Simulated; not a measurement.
# CuF (model cell, started as NiAs type): phonon inputs changed, part 2 of 2

Which inputs matter for the phonons of CuF (model cell, started as NiAs type), and which break the run?

DFT PBEsol, scalar-relativistic, plane waves, PAW.

So far, highest frequency on the path or at a solved wavevector (cm⁻¹): step 3 (response at finite wavevector) 314.

The structure was built from a prototype and need not be the compound's stable phase.

### 5. Test: cold smearing 0.2 eV

The change under test: cold smearing 0.2 eV. Smearing changes how the states near the Fermi level or the gap screen a displacement. Against the base run the input also has a 2×2×2 q mesh and a 16×16×8 k mesh.

File input.yaml:

```yaml
crystal:
  lattice:
    - [2.7224252891, 2.7281e-06, 0.0]
    - [-1.3612150072, 2.3576880962, 0.0]
    - [0.0, 0.0, 6.4699573338]
  atoms:
    - { symbol: Cu, position: [0.0, 0.0, 0.0] }
    - { symbol: Cu, position: [0.0, 0.0, 0.5] }
    - { symbol: F, position: [0.3333333333, 0.6666666667, 0.25] }
    - { symbol: F, position: [0.6666666667, 0.3333333333, 0.75] }
kpoints:
  mp_grid: { grid: [16, 16, 8] }
hamiltonian:
  xc: pbesol
scf:
  occupations: { method: cold, width: 0.2 }
output:
  eigenvalues: true
phonons:
  method: dfpt
  qmesh: [2, 2, 2]
  temperatures: { t_max: 1000, t_step: 50 }
  qpath:
    path:
      - [[0.0, 0.0, 0.0], [0.5, 0.0, 0.0], [0.33333333, 0.33333333, 0.0], [0.0, 0.0, 0.0], [0.0, 0.0, 0.5], [0.5, 0.0, 0.5], [0.33333333, 0.33333333, 0.5], [0.0, 0.0, 0.5]]
      - [[0.5, 0.0, 0.5], [0.5, 0.0, 0.0]]
      - [[0.33333333, 0.33333333, 0.5], [0.33333333, 0.33333333, 0.0]]
    npoints: 10
```

Launch:

```sh
$ dft run input.yaml --threads 4 --pin off --max-ram 7168MiB --backend cpu --events-out ev --progress --plain --runs-dir out
```

Numbers of over 12 decimals in the logs are rounded to 6 here.

The log of the run:

```text
Warning: phonons: the dynamical matrix that this run interpolates holds no multipole term above the dipole-dipole one, and a site of this crystal is no centre of inversion, so its interpolated transverse optical and acoustic branches and sound speeds can stay off near Gamma, and the density of states and the thermodynamics with them. What a run solves at a wave vector of phonons.qpoints, Gamma apart, where the deck admits one, is free of this, and under fd what a larger phonons.supercell samples
Engine: dft, aarch64-unknown-linux-gnu
Pseudopotentials: kind: paw
Pseudopotential: Cu, paw, valence charge 19, recommended cutoff 420 eV (normal), Cu.paw
Pseudopotential: F, paw, valence charge 7, recommended cutoff 420 eV (normal), F.paw
Functional definition: PBEsol
  exchange = pbesol_x
  correlation = pbesol_c
Crystal: 4 atoms, lattice volume = 41.528 Å³
Basis set: ecut = 420 eV, 843 PW (Γ), exchange–correlation on 40×40×96 points (8 copies of the dense FFT grid, shifted against one another)
Bands: 32, of which v1, the nominal top of the filled ones, is band 26 counted from 1 (25 counted from 0)
Symmetry: 24 space group operations
k-points: 150 of 2048
Non-local potential: Cu, projectors of the file, l = 0: 3, l = 1: 2, l = 2: 3, l = 3: 1
Non-local potential: F, projectors of the file, l = 0: 2, l = 1: 2, l = 2: 1
PAW form: soft (Blöchl's): semilocal exchange-correlation on the pseudo side does not see the compensation charge
PAW frozen core: Cu, regenerated for the run's functional, and the local potential with it (the file was generated under x = pbe(κ = 0.804, μ = 0.219515), c = pbe(β = 0.066725))
PAW frozen core: F, regenerated for the run's functional, and the local potential with it (the file was generated under x = pbe(κ = 0.804, μ = 0.219515), c = pbe(β = 0.066725))
PAW one-centre angular grid: Cu, 590 points (default); XC on 64 Gauss nodes
PAW one-centre angular grid: F, 110 points (default); XC on 64 Gauss nodes
Initial density: superposition of atomic densities (neutral atoms: chi_scale 0, normalization atom), corrected by the library's trained network
Initial wavefunctions: pseudopotential atomic-orbital guess
Functional: x = pbesol(κ = 0.804, μ = 0.123457), c = pbesol(β = 0.046)
SCF iter   1: F=—  HF=-14775.848312 eV  |F-HF|=—  |Δ(HF+E_count)|=         —  Δρ=2.33e-2  dr2=1.46e-1  ethr=1.77e-3  ⟨swp⟩=4.4  Hψ=16247  notcnv=0
preconditioner: auto → LDOS  [metal: Δε(μ)=0.028 eV  Ē_g=13.168 eV  σ=0.200 eV  W_gap=0.09  n_scr=10 (ndim 8)  ℏωp=34.6 eV  f_vac=0.011  D(μ)=2.61/eV (n_scr^D=36)  β→1.0]
SCF iter   2: F=—  HF=-14775.967062 eV  |F-HF|=—  |Δ(HF+E_count)|=   1.19e-1  S|Δr|=    0.00e0  Δρ=5.00e-2  dr2=5.50e-1  ethr=2.81e-4  ⟨swp⟩=2.0  Hψ=10564  notcnv=0  defer=236  recentre
preconditioner: auto → Kerker (q_TF=auto, 2.832 Å⁻¹)  [metal: Δε(μ)=0.017 eV  Ē_g=13.518 eV  σ=0.200 eV  W_gap=0.06  n_scr=10 (ndim 8)  ℏωp=34.6 eV  f_vac=0.006  D(μ)=2.48/eV (n_scr^D=24)  β→0.5]
SCF iter   3: F=—  HF=-14775.808362 eV  |F-HF|=—  |Δ(HF+E_count)|=   1.59e-1  S|Δr|=    0.00e0  Δρ=5.37e-3  dr2=7.41e-3  ethr=2.81e-4  ⟨swp⟩=2.0  Hψ=9128  notcnv=0  defer=236
SCF iter   4: F=—  HF=-14775.805916 eV  |F-HF|=—  |Δ(HF+E_count)|=   2.45e-3  S|Δr|=    0.00e0  Δρ=1.77e-3  dr2=1.32e-3  ethr=1.43e-5  ⟨swp⟩=2.1  Hψ=8006  notcnv=0  defer=75
SCF iter   5: F=—  HF=-14775.805527 eV  |F-HF|=—  |Δ(HF+E_count)|=   3.89e-4  S|Δr|=    0.00e0  Δρ=7.25e-4  dr2=1.48e-4  ethr=2.53e-6  ⟨swp⟩=2.0  Hψ=6116  notcnv=0  defer=75
SCF iter   6: F=—  HF=-14775.805503 eV  |F-HF|=—  |Δ(HF+E_count)|=   2.41e-5  S|Δr|=    0.00e0  Δρ=2.82e-4  dr2=2.51e-5  ethr=2.84e-7  ⟨swp⟩=2.9  Hψ=7383  notcnv=0  defer=75
SCF iter   7: F=—  HF=-14775.805501 eV  |F-HF|=—  |Δ(HF+E_count)|=   1.85e-6  S|Δr|=    0.00e0  Δρ=1.22e-4  dr2=6.36e-6  ethr=4.82e-8  ⟨swp⟩=1.0  Hψ=4564  notcnv=0  defer=75
SCF iter   8: F=—  HF=-14775.805499 eV  |F-HF|=—  |Δ(HF+E_count)|=   1.91e-6  S|Δr|=    0.00e0  Δρ=2.07e-5  dr2=2.08e-7  ethr=1.22e-8  ⟨swp⟩=1.4  Hψ=5629  notcnv=0  defer=75
SCF iter   9: F=—  HF=-14775.805502 eV  |F-HF|=—  |Δ(HF+E_count)|=   2.88e-6  S|Δr|=    0.00e0  Δρ=4.33e-6  dr2=6.53e-9  ethr=3.99e-10  ⟨swp⟩=2.0  Hψ=7221  notcnv=0  defer=75
SCF iter  10: F=—  HF=-14775.805502 eV  |F-HF|=—  |Δ(HF+E_count)|=   3.13e-9  S|Δr|=    0.00e0  Δρ=7.73e-7  dr2=1.67e-10  ethr=1.26e-11  ⟨swp⟩=2.0  Hψ=5865  notcnv=0  defer=75
SCF iter  11: F=-14775.805502 eV  HF=-14775.805502 eV  |F-HF|=0.00e0  |Δ(HF+E_count)|=  9.09e-11  S|Δr|=    0.00e0  Δρ=1.57e-7  dr2=6.52e-12  ethr=1.00e-12  ⟨swp⟩=8.0  Hψ=24702  notcnv=0
SCF 1 converged in 11 iterations: F = -14775.805502 eV  dr2 = 6.52e-12
[...]
SCF 2 converged in 2 iterations: F = -14775.805502 eV  dr2 = 8.85e-12
[...]
phonons: the bands overlap, so this run is a metal and interpolates without the dipole-dipole term. If the crystal is really an insulator or semiconductor, its LO-TO splitting is missing
NSCF: frozen V_eff on 150 k-points
WARN: eigensolver did not converge (k=2): 1 band(s) unlocked after 20 sweeps at ethr=1.48e-12 eV (storage-precision floor; scheduled 1.00e-12 eV) (lowest unlocked band 31, counted from 0; max residual 4.54e-6 eV among the unlocked bands, 4.54e-6 eV over every band; other slots of this pass that fall short are told together in one closing line; warning suppressed until the next SCF loop or pass starts)
WARN: eigensolver did not converge in 6 slots of this pass, the one above among them; of largest residual over every band (k=3): 1 band(s) unlocked (lowest unlocked band 31, counted from 0; max residual 5.12e-3 eV among the unlocked bands, 5.12e-3 eV over every band); of lowest unlocked band (k=2): band 31
NSCF: frozen V_eff on 1028 k-points
DFPT response loops at q = (0, 0, 0) (fractional): preconditioner auto → Kerker (q_TF=auto, 2.832 Å⁻¹) (partly filled bands, converged f_vac=0.010); β = 1.00, the filter's whole step (`scf.mixing.beta` (0.50) is not read by the response loops under this deck's `scf.mixing.preconditioner`; to damp them name `kerker` or `kerker_dos`, under which they read `scf.mixing.beta`, and type it under 1.00, their step now; both keys bind the ground state too); Broyden in place of MSR1
```

The job ended after 67 s (4 threads of Arm Neoverse V2, shared host; peak memory 2.9 GiB).

The run was cut off at the time limit after its SCF cycle had converged; no result of it is taken.

The program's message: “Warning: rende”

### 6. Results

```yaml
highest_optical_mode_at_the_zone_centre_no_lo_to_term_base: 234 cm⁻¹
lowest_optical_zone_centre_mode_base: -141 cm⁻¹
```

What this shows: With finite displacements in a 5×5×3 supercell the run was refused at the start: a supercell that doesn't divide the k mesh. With cold smearing 0.2 eV the run was stopped at its time limit after 67 s, which says nothing on the setting. The base run itself has imaginary modes: it ran to its end, but the structure is not a minimum. The q mesh stands for a supercell only 8.2 Å across, so branches between the solved wavevectors are rough. With no gap, or one that is small against the smearing, the frequencies hang on the k mesh and the smearing, most of all near Kohn anomalies. A semilocal functional can close a gap that the real compound would have, so the metallic treatment may be an artefact of the level. A phonon run warned that its eigensolver left some bands unconverged in a pass. The starting cell was built on a prototype and not taken from a measurement, so the phase need not exist. These are harmonic frequencies at zero temperature: anharmonic shifts, linewidths and thermal expansion are left out.

[Logs are printed without paths, hosts, clocks, repeated set-up lines and the standing remarks that a program may print on its own settings, such as how far it seeks lower states.]

[Hosts, paths, dates, database ids (printed as entryN), source tags and the programs' standing remarks are cut or masked in the printed files.]
